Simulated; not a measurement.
## The 2H-MoSSe monolayer under a gate

Wanted: Fermi level and gate voltage of the 2H-MoSSe monolayer as it is charged.

Calculated with an electronic-structure code; plane-wave DFT, PBE-D3(BJ), built-in PAW, in the first sound run; inputs show where later runs differ.

## 1. The starting structure

The cell holds 3 atoms: 1 Se, 1 Mo and 1 S. Cell: a = 3.250 Å, b = 3.250 Å, c = 21.393 Å, α = 90.0°, β = 90.0°, γ = 120.0°. Vacuum lies along c.

Structure file:

```cif
data_structure
_symmetry_space_group_name_H-M 'P 1'
_symmetry_Int_Tables_number 1
_cell_length_a 3.2500
_cell_length_b 3.2500
_cell_length_c 21.3931
_cell_angle_alpha 90.000
_cell_angle_beta 90.000
_cell_angle_gamma 120.000
_cell_volume 195.69
loop_
_atom_site_label
_atom_site_type_symbol
_atom_site_fract_x
_atom_site_fract_y
_atom_site_fract_z
_atom_site_occupancy
Se1 Se 0.33333 0.66667 0.42070 1
Mo2 Mo 0.00000 0.00000 0.50523 1
S3 S 0.33333 0.66667 0.57930 1
```

## 2. Relaxation

The starting cell is a guess, so the in-plane lattice and the atoms are relaxed first, with the slab cut off from its images along the normal. The program lengthens the vector along the normal by itself, so c and the volume that it reports differ from the typed ones.

File input.yaml:

```yaml
crystal:
  lattice:
    - [3.25, 0.0, 0.0]
    - [-1.625, 2.8145825623, 0.0]
    - [0.0, 0.0, 21.3930713782]
  atoms:
    - { symbol: Se, position: [0.3333333333, 0.6666666667, 0.4206969556] }
    - { symbol: Mo, position: [0.0, 0.0, 0.5052301876] }
    - { symbol: S, position: [0.3333333333, 0.6666666667, 0.5793030444] }
  periodic: [true, true, false]
kpoints:
  mp_grid: { grid: [12, 12, 1] }
hamiltonian:
  xc: pbe
  dispersion: d3bj
scf:
  occupations: { method: fermi_dirac, width: 0.05 }
  convergence: { dr2_threshold: 1.0e-09 }
relax:
  f_tol: 0.004
  max_steps: 90
  cell: {}
output:
  write_potential: true
  write_density: true
  volumetric_format: npy
```

The run is started by

```sh
dft run input.yaml --threads 4 --pin off --max-ram 6144MiB --backend cpu --events-out ev --progress --plain --runs-dir out
```

Numbers of over 12 decimals in the logs are rounded to 6 here.

Log:

```text
Warning: crystal.periodic: the lattice vector that does not repeat stood 0.000° off the slab's normal, 21.393 Å along it as the deck builds it. The run solves the slab on a vector along the normal, 30.586 Å long, with every atom where it was (on the deck's vector they left 18.00 Å outside them, and the widest stretch free of ions among them is 1.81 Å). A fractional position that the run reports is one of the run's ce [...]
Warning: relax.cell: scf.convergence.dr2_threshold = 1e-9 eV is looser than the 1.67247982601e-10 eV advised for a relaxation that steers and ends on the stress (1e-10 eV for each atom of the cell: 3, times the square of relax.cell.stress_2d_tol = 0.05 N/m over 13.4 Å (the atoms' height at the walk's start and 5 Å past either face), 3.733e-2 GPa, over a crystal's default 0.05). What an SCF threshold leaves in a stress goes as its square root, and in the free energy as the threshold itself, and one threshold admits the most on a small cell: [figures from the program's tests cut] Set scf.convergence.dr2_threshold to 1.67247982601e-10 eV or tighter. [rest of the remark cut]
crystal.periodic: the lattice vector that does not repeat stood 0.000° off the slab's normal, 21.393 Å along it as the deck builds it. The run solves the slab on a vector along the normal, 30.586 Å long, with every atom where it was (on the deck's vector they left 18.00 Å outside them, and the widest stretch free of ions among them is 1.81 Å). A fractional position that the run reports is one of the run's cell, which [...]
Engine: dft, x86_64-unknown-linux-gnu
Pseudopotentials: kind: paw
Pseudopotential: Se, paw, valence charge 16, recommended cutoff 420 eV (normal), Se.paw
Pseudopotential: Mo, paw, valence charge 14, recommended cutoff 420 eV (normal), Mo.paw
Pseudopotential: S, paw, valence charge 6, recommended cutoff 420 eV (normal), S.paw
Functional definition: PBE
  parameter kappa = 0.804
  parameter beta = 0.066725
  exchange = pbe_x(kappa = kappa, mu = beta*pi^2/3)
  correlation = pbe_c(beta = beta)
Crystal: 3 atoms, lattice volume = 279.783 Å³
Basis set: ecut = 420 eV, 5575 PW (Γ), exchange–correlation on 48×48×432 points (8 copies of the dense FFT grid, shifted against one another)
Bands: 22, of which v1, the nominal top of the filled ones, is band 18 counted from 1 (17 counted from 0)
Symmetry: 6 space group operations
Space group: P3m1 (ITA 156), of the structure as read, at distance tolerance 6.5e-5 Å
k-points: 19 of 144 (time reversal used)
Non-local potential: Se, projectors of the file, l = 0: 2, l = 1: 2, l = 2: 3, l = 3: 1
Non-local potential: Mo, projectors of the file, l = 0: 3, l = 1: 2, l = 2: 2, l = 3: 1
Non-local potential: S, projectors of the file, l = 0: 2, l = 1: 2, l = 2: 2
PAW form: soft (Blöchl's): semilocal exchange-correlation on the pseudo side does not see the compensation charge
PAW one-centre angular grid: Se, 590 points (default); XC on 64 Gauss nodes
PAW one-centre angular grid: Mo, 590 points (default); XC on 64 Gauss nodes
PAW one-centre angular grid: S, 110 points (default); XC on 64 Gauss nodes
Initial density: superposition of atomic densities (neutral atoms: chi_scale 0, normalization atom), corrected by the library's trained network
Initial wavefunctions: pseudopotential atomic-orbital guess
Functional: x = pbe(κ = 0.804, μ = 0.219515), c = pbe(β = 0.066725)
SCF iter   1: F=—  HF=-11330.359757 eV  |F-HF|=—  |Δ(HF+E_count)|=         —  Δρ=3.38e-3  dr2=2.33e-1  ethr=1.77e-3  ⟨swp⟩=13.4  Hψ=3267  notcnv=0
preconditioner: auto → Resta (q_TF=auto, 1.939 Å⁻¹)  ε∞=2.6  [insulator: Δε(μ)=1.397 eV  Ē_g=7.530 eV  σ=0.050 eV  W_gap=1.00  n_scr=18 (ndim 8)  ℏωp=9.4 eV  f_vac=0.765  D(μ)=0.00/eV (n_scr^D=0)  ε∞_Penn≈2.6  vacuum switching on, ρ_ref=4.1e-3 e/Å³]
SCF iter   2: F=—  HF=-11330.409017 eV  |F-HF|=—  |Δ(HF+E_count)|=   4.93e-2  Δρ=5.42e-3  dr2=8.04e-1  ethr=6.47e-4  ⟨swp⟩=4.3  Hψ=926  notcnv=0  recentre
SCF iter   3: F=—  HF=-11330.347532 eV  |F-HF|=—  |Δ(HF+E_count)|=   6.15e-2  Δρ=1.49e-3  dr2=4.80e-3  ethr=6.47e-4  ⟨swp⟩=3.1  Hψ=665  notcnv=0
SCF iter   4: F=—  HF=-11330.351655 eV  |F-HF|=—  |Δ(HF+E_count)|=   4.12e-3  Δρ=6.98e-4  dr2=4.18e-3  ethr=1.33e-5  ⟨swp⟩=3.9  Hψ=1145  notcnv=0
SCF iter   5: F=—  HF=-11330.351182 eV  |F-HF|=—  |Δ(HF+E_count)|=   4.73e-4  Δρ=2.20e-4  dr2=4.01e-4  ethr=1.16e-5  ⟨swp⟩=2.5  Hψ=479  notcnv=0
SCF iter   6: F=—  HF=-11330.351128 eV  |F-HF|=—  |Δ(HF+E_count)|=   5.46e-5  Δρ=1.28e-4  dr2=4.92e-5  ethr=1.11e-6  ⟨swp⟩=2.7  Hψ=715  notcnv=0
SCF iter   7: F=—  HF=-11330.351073 eV  |F-HF|=—  |Δ(HF+E_count)|=   5.52e-5  Δρ=2.52e-5  dr2=3.14e-6  ethr=1.37e-7  ⟨swp⟩=3.1  Hψ=867  notcnv=0
SCF iter   8: F=—  HF=-11330.351071 eV  |F-HF|=—  |Δ(HF+E_count)|=   1.12e-6  Δρ=9.39e-6  dr2=4.09e-7  ethr=8.72e-9  ⟨swp⟩=3.4  Hψ=937  notcnv=0
SCF iter   9: F=—  HF=-11330.351071 eV  |F-HF|=—  |Δ(HF+E_count)|=   1.58e-8  Δρ=1.88e-6  dr2=1.24e-8  ethr=1.14e-9  ⟨swp⟩=3.1  Hψ=846  notcnv=0
SCF iter  10: F=-11330.351071 eV  HF=-11330.351071 eV  |F-HF|=6.62e-10  |Δ(HF+E_count)|=   7.30e-9  Δρ=4.15e-7  dr2=6.62e-10  ethr=2.78e-12  ⟨swp⟩=11.6  Hψ=3946  notcnv=0
SCF 1 converged in 10 iterations: F = -11330.351071 eV  dr2 = 6.62e-10
  greatest PAW one-centre occupation: 1.000 electrons in one spin orbital (limit 2), on the Se atom at site 0 (counted from 0), in its partial waves of l = 2
relax step   1: F+E_penalty+E_count = -11330.35107143 eV  Δ(F+E_penalty+E_count) = +0.000e0 eV  max|allowed force component| = 1.534e0 eV/Å  Δτ_max = 0.0000 Å  P = -4.010 N/m  Ω = 279.783 Å³  fix = [c, alpha, beta]  reactions: c +0.000 N/m  (10 SCF iters, accepted)
Crystal: 3 atoms, lattice volume = 277.825 Å³
Basis set: ecut = 420 eV, 5527 PW (Γ), exchange–correlation on 48×48×432 points (8 copies of the dense FFT grid, shifted against one another)
Initial density: handed on by an earlier stage of this run
Initial wavefunctions: those handed on with the density
iter 1 solved again at ethr=4.60e-4 eV; its pass at ethr=3.10e-3 eV (dr2=1.66e-1 eV) is discarded
SCF iter   1: F=—  HF=-11330.327996 eV  |F-HF|=—  |Δ(HF+E_count)|=         —  Δρ=6.45e-3  dr2=1.68e-1  ethr=4.60e-4  ⟨swp⟩=2.4  Hψ=3350  notcnv=0
preconditioner: auto → Resta (q_TF=auto, 1.941 Å⁻¹)  ε∞=2.4  [insulator: Δε(μ)=1.119 eV  Ē_g=8.123 eV  σ=0.050 eV  W_gap=1.00  n_scr=18 (ndim 8)  ℏωp=9.5 eV  f_vac=0.778  D(μ)=0.00/eV (n_scr^D=0)  ε∞_Penn≈2.4  vacuum switching on, ρ_ref=4.8e-3 e/Å³]
SCF iter   2: F=—  HF=-11330.319455 eV  |F-HF|=—  |Δ(HF+E_count)|=   8.54e-3  Δρ=4.49e-3  dr2=1.35e-1  ethr=4.60e-4  ⟨swp⟩=3.4  Hψ=809  notcnv=0
[...]
preconditioner: auto → Resta (q_TF=auto, 1.945 Å⁻¹)  ε∞=2.4  [insulator: Δε(μ)=1.667 eV  Ē_g=7.913 eV  σ=0.050 eV  W_gap=1.00  n_scr=18 (ndim 8)  ℏωp=9.5 eV  f_vac=0.767  D(μ)=0.00/eV (n_scr^D=0)  ε∞_Penn≈2.4  vacuum switching on, ρ_ref=4.5e-3 e/Å³]
SCF iter   2: F=—  HF=-11330.489007 eV  |F-HF|=—  |Δ(HF+E_count)|=   3.23e-3  Δρ=2.81e-3  dr2=6.82e-2  ethr=1.85e-4  ⟨swp⟩=3.4  Hψ=782  notcnv=0
SCF iter   3: F=—  HF=-11330.481292 eV  |F-HF|=—  |Δ(HF+E_count)|=   7.72e-3  Δρ=1.46e-3  dr2=6.19e-3  ethr=1.85e-4  ⟨swp⟩=2.3  Hψ=582  notcnv=0
SCF iter   4: F=—  HF=-11330.481697 eV  |F-HF|=—  |Δ(HF+E_count)|=   4.06e-4  Δρ=7.48e-4  dr2=6.11e-3  ethr=1.72e-5  ⟨swp⟩=2.8  Hψ=868  notcnv=0
SCF iter   5: F=—  HF=-11330.481169 eV  |F-HF|=—  |Δ(HF+E_count)|=   5.29e-4  Δρ=2.87e-4  dr2=3.39e-4  ethr=1.70e-5  ⟨swp⟩=2.1  Hψ=497  notcnv=0
SCF iter   6: F=—  HF=-11330.481171 eV  |F-HF|=—  |Δ(HF+E_count)|=   2.53e-6  Δρ=1.27e-4  dr2=1.38e-4  ethr=9.42e-7  ⟨swp⟩=3.5  Hψ=924  notcnv=0
SCF iter   7: F=—  HF=-11330.481153 eV  |F-HF|=—  |Δ(HF+E_count)|=   1.87e-5  Δρ=2.46e-5  dr2=2.52e-6  ethr=3.83e-7  ⟨swp⟩=2.8  Hψ=701  notcnv=0
SCF iter   8: F=—  HF=-11330.481165 eV  |F-HF|=—  |Δ(HF+E_count)|=   1.29e-5  Δρ=9.68e-6  dr2=3.43e-7  ethr=6.99e-9  ⟨swp⟩=3.4  Hψ=803  notcnv=0
SCF iter   9: F=—  HF=-11330.481165 eV  |F-HF|=—  |Δ(HF+E_count)|=   1.10e-7  Δρ=4.20e-6  dr2=1.21e-7  ethr=9.54e-10  ⟨swp⟩=3.2  Hψ=776  notcnv=0
SCF iter  10: F=—  HF=-11330.481166 eV  |F-HF|=—  |Δ(HF+E_count)|=   1.63e-8  Δρ=6.27e-7  dr2=2.69e-9  ethr=3.36e-10  ⟨swp⟩=3.2  Hψ=851  notcnv=0
SCF iter  11: F=-11330.481166 eV  HF=-11330.481166 eV  |F-HF|=8.33e-10  |Δ(HF+E_count)|=   2.17e-9  Δρ=2.85e-7  dr2=9.73e-10  ethr=2.78e-12  ⟨swp⟩=13.3  Hψ=3504  notcnv=0
SCF 3 converged in 11 iterations: F = -11330.481166 eV  dr2 = 9.73e-10
relax step   3: F+E_penalty+E_count = -11330.48116552 eV  Δ(F+E_penalty+E_count) = -1.301e-1 eV  max|allowed force component| = 2.609e-1 eV/Å  Δτ_max = 0.0688 Å  P = -0.505 N/m  Ω = 274.279 Å³  energy of the carried Pulay correction = +1.290e-4 eV  fix = [c, alpha, beta]  reactions: c -0.000 N/m  (11 SCF iters, accepted)
[...]
relax step   4: F+E_penalty+E_count = -11330.48437021 eV  Δ(F+E_penalty+E_count) = -3.205e-3 eV  max|allowed force component| = 4.531e-2 eV/Å  Δτ_max = 0.0168 Å  P = +0.055 N/m  Ω = 274.238 Å³  energy of the carried Pulay correction = +1.300e-4 eV  fix = [c, alpha, beta]  reactions: c +0.000 N/m  (9 SCF iters, accepted)
[...]
relax step   5: F+E_penalty+E_count = -11330.48446159 eV  Δ(F+E_penalty+E_count) = -9.138e-5 eV  max|allowed force component| = 1.500e-3 eV/Å  Δτ_max = 0.0026 Å  P = -0.000 N/m  Ω = 274.154 Å³  energy of the carried Pulay correction = +1.320e-4 eV  fix = [c, alpha, beta]  reactions: c -0.000 N/m  (7 SCF iters, accepted)
Initial wavefunctions: pseudopotential atomic-orbital guess (no wavefunctions were taken with the density)
iter 1 solved again at ethr=6.58e-8 eV; its pass at ethr=3.10e-3 eV (dr2=2.37e-5 eV) is discarded
SCF iter   1: F=—  HF=-11330.484288 eV  |F-HF|=—  |Δ(HF+E_count)|=         —  Δρ=1.23e-5  dr2=6.02e-8  ethr=6.58e-8  ⟨swp⟩=6.8  Hψ=5555  notcnv=0
preconditioner: auto → Resta (q_TF=auto, 1.945 Å⁻¹)  ε∞=2.4  [insulator: Δε(μ)=1.672 eV  Ē_g=7.919 eV  σ=0.050 eV  W_gap=1.00  n_scr=18 (ndim 8)  ℏωp=9.5 eV  f_vac=0.770  D(μ)=0.00/eV (n_scr^D=0)  ε∞_Penn≈2.4  vacuum switching on, ρ_ref=4.5e-3 e/Å³]
SCF iter   2: F=—  HF=-11330.484321 eV  |F-HF|=—  |Δ(HF+E_count)|=   3.32e-5  Δρ=6.17e-6  dr2=1.49e-8  ethr=1.67e-10  ⟨swp⟩=4.2  Hψ=1097  notcnv=0
SCF iter   3: F=—  HF=-11330.484321 eV  |F-HF|=—  |Δ(HF+E_count)|=   1.47e-8  Δρ=1.30e-6  dr2=3.27e-9  ethr=4.14e-11  ⟨swp⟩=2.9  Hψ=830  notcnv=0
SCF iter   4: F=—  HF=-11330.484321 eV  |F-HF|=—  |Δ(HF+E_count)|=   1.41e-9  Δρ=8.06e-7  dr2=5.25e-9  ethr=2.78e-12  ⟨swp⟩=17.1  Hψ=3774  notcnv=0
SCF iter   5: F=-11330.484321 eV  HF=-11330.484321 eV  |F-HF|=2.38e-10  |Δ(HF+E_count)|=  4.44e-10  Δρ=2.92e-7  dr2=5.52e-10  ethr=2.78e-12  ⟨swp⟩=9.2  Hψ=2728  notcnv=0
SCF 6 converged in 5 iterations: F = -11330.484321 eV  dr2 = 5.52e-10
relax step   6: F+E_penalty+E_count = -11330.48432096 eV  Δ(F+E_penalty+E_count) = +1.406e-4 eV  max|allowed force component| = 1.462e-3 eV/Å  Δτ_max = 0.0000 Å  P = +0.001 N/m  Ω = 274.154 Å³  fix = [c, alpha, beta]  reactions: c +0.000 N/m  stress off target by 7.40e-4 N/m on what of the cell is left free  SCF on the basis re-selected at this cell (its energy is not comparable with the rows above)  (5 SCF iters)
basis re-selected at this cell: Δ(F+E_penalty+E_count) = +1.406e-4 eV, ΔP = +0.001 N/m vs the last step (what re-selecting the basis moved, of the pressure what is left beyond the Pulay correction that the steps carried, after the strain that the cell walked since its last selection, with what the two solves' SCF thresholds leave and, on support functions, any second-order correction that the steps lacked; it is no m [...]
WARN: The output density's exchange-correlation potential varies sharply where the density is thin. Do not read a vacuum level from v_tot or v_xc, or from such a field of the output density. On a cell that repeats whose density bears no net charge and no dipole along the vacuum's axis use v_es (v_loc + v_h of the components); under efield.dipole_correction with no amplitude use v_es + v_field, which holds any externa [...]
SCF converged after 5 iterations
Free energy (F): -11330.484321 eV
Harris-Foulkes:  -11330.484321 eV  (|F-HF|=2.38e-10)
Internal energy: -11330.484321 eV  (E = F + TS)
E sigma→0 (E₀):  -11330.484321 eV
Fermi energy:    -4.794136 eV
--- Per-component energies (eV) ---
  E_band       = -1096.495948
  E_kinetic    = 667.846541
  E_local      = -83983.432996  (includes V_loc(G=0)·N_el)
  E_nonlocal   = -424.493996
  E_hartree    = 41494.597222
  E_xc         = -385.671304
  E_vxc        = -415.800436  (∫ρ·V_xc dr)
  E_paw        = -5712.777513  (= ΣΔE_a)
  E_vpaw       = 70.194060  (= ΣTr[D̂ρ^β])
  E_aug_tail   = -0.000558  (compensation charges beyond the density's cutoff)
  E_ewald      = 37014.448493
  E_disp       = -1.000212  (pairwise vdW)
  E_smearing   = -0.000000  (= −TS)
  E_closure    = 0.000000  (closes the sum)
  Σ components = -11330.484321   (vs F -11330.484321, Δ=0.00e0)
--- Forces (eV/Å), atoms counted from 1 ---
  atom   1  Se     0.00000000    -0.00000000     0.00029978
  atom   2  Mo     0.00000000    -0.00000000     0.00116145
  atom   3  S      0.00000000    -0.00000000    -0.00146205
  max |Σ_I F_I| component: 8.18e-7 eV/Å
--- 2D stress c σ (N/m, compression-positive) ---
        0.000740       0.000000      -0.000000
        0.000000       0.000740       0.000000
       -0.000000       0.000000       0.000000
  P = ½ c Tr σ = 0.0007 N/m
--- Band table (eV; the first three rows and the last of 19) ---
  k-point 0: bands = [... 14 lower, -7.6120, -6.7574, -6.7574, -5.7049, -2.7310, -2.7310, -2.3963, -2.3963]
  k-point 1: bands = [... 14 lower, -7.7963, -6.8952, -6.6982, -5.7303, -2.9158, -2.8034, -2.6506, -2.4535]
  k-point 2: bands = [... 14 lower, -7.8200, -7.1259, -6.7660, -5.9132, -3.4737, -2.9971, -2.9031, -2.1591]
  k-point 18: bands = [... 14 lower, -9.0790, -8.5581, -7.7733, -5.6176, -3.9459, -2.8069, -2.2310, -0.8730]
  the weakly bound empty levels are not read free of the cell's end (no_gap_told)
--- Relaxed structure (5 steps of the walk, 4 accepted, 1 SCFs on fresh bases) ---
  F+E_penalty+E_count = -11330.48432096 eV   max|allowed force component| = 1.462e-3 eV/Å   (the final SCF, on the basis selected at the relaxed cell)
  cell:  # Å, volume = 274.1536 Å³
    - [3.217135, -2.432469539093187e-18, 0]
    - [-1.608568, 2.786121, 0]
    - [0, 0, 30.586143]
  atoms:
    - { symbol: Se, position: [0.333333, 0.666667, 0.296965] }
    - { symbol: Mo, position: [2.4671622769088904e-17, 4.934324553817781e-17, 0.352852] }
    - { symbol: S, position: [0.333333, 0.666667, 0.402996] }
```

It took 23 s on 4 threads of AMD EPYC 9R45, shared host; peak memory 0.68 GiB; 44 s of CPU time.

Step by step:

```
step  energy less that of the first step (eV)  largest force component (eV/Å)  volume (Å³)
   1                                   0.0000                          1.5340       279.78
   2                                   0.0504                          2.5484       277.82
   3                                  -0.1301                          0.2609       274.28
   4                                  -0.1333                          0.0453       274.24
   5                                  -0.1334                          0.0015       274.15
  6*                                  -0.1333                          0.0015       274.15
```

Relaxation steps marked * repeat the geometry before them on a plane-wave basis chosen anew for their cell, so energy and pressure can jump there. Relaxation step 2 was tried and not accepted.

The run keeps the 6 symmetry operations that it works with, so distortions that break them were not tested.

```
cell as run  before  after  change
      a (Å)   3.250  3.217  -1.0 %
      b (Å)   3.250  3.217  -1.0 %
```

The atoms that moved most (Å, along periodic axes as changes of fractional coordinates times the final cell, across vacuum about the mean position):

```
atom     dx     dy      dz  length
 Se1  0.000  0.000   0.083   0.083
  S3  0.000  0.000  -0.067   0.067
 Mo2  0.000  0.000  -0.016   0.016
```

Final coordinates:

```
Se Mo S
1.0
     3.21714    0.00000    0.00000
    -1.60857    2.78612    0.00000
     0.00000    0.00000   30.58614
Se Mo S
1 1 1
Direct
  0.33333 0.66667 0.29697
  0.00000 0.00000 0.35285
  0.33333 0.66667 0.40300
```

The lattice constant a goes from 3.250 to 3.217 Å.

(Continued in part 2 of 4.)

[Logs are printed without paths, hosts, clocks, repeated set-up lines and the standing remarks that a program may print on its own settings, such as how far it seeks lower states.]

[Hosts, paths, dates, database ids (printed as entryN), source tags and the programs' standing remarks are cut or masked in the printed files.]

[Maps of the electrostatic potential energy from the program leave out the sawtooth potential of an applied field or a dipole correction, so their vacuum need not be flat; planar profiles and work functions include it.]
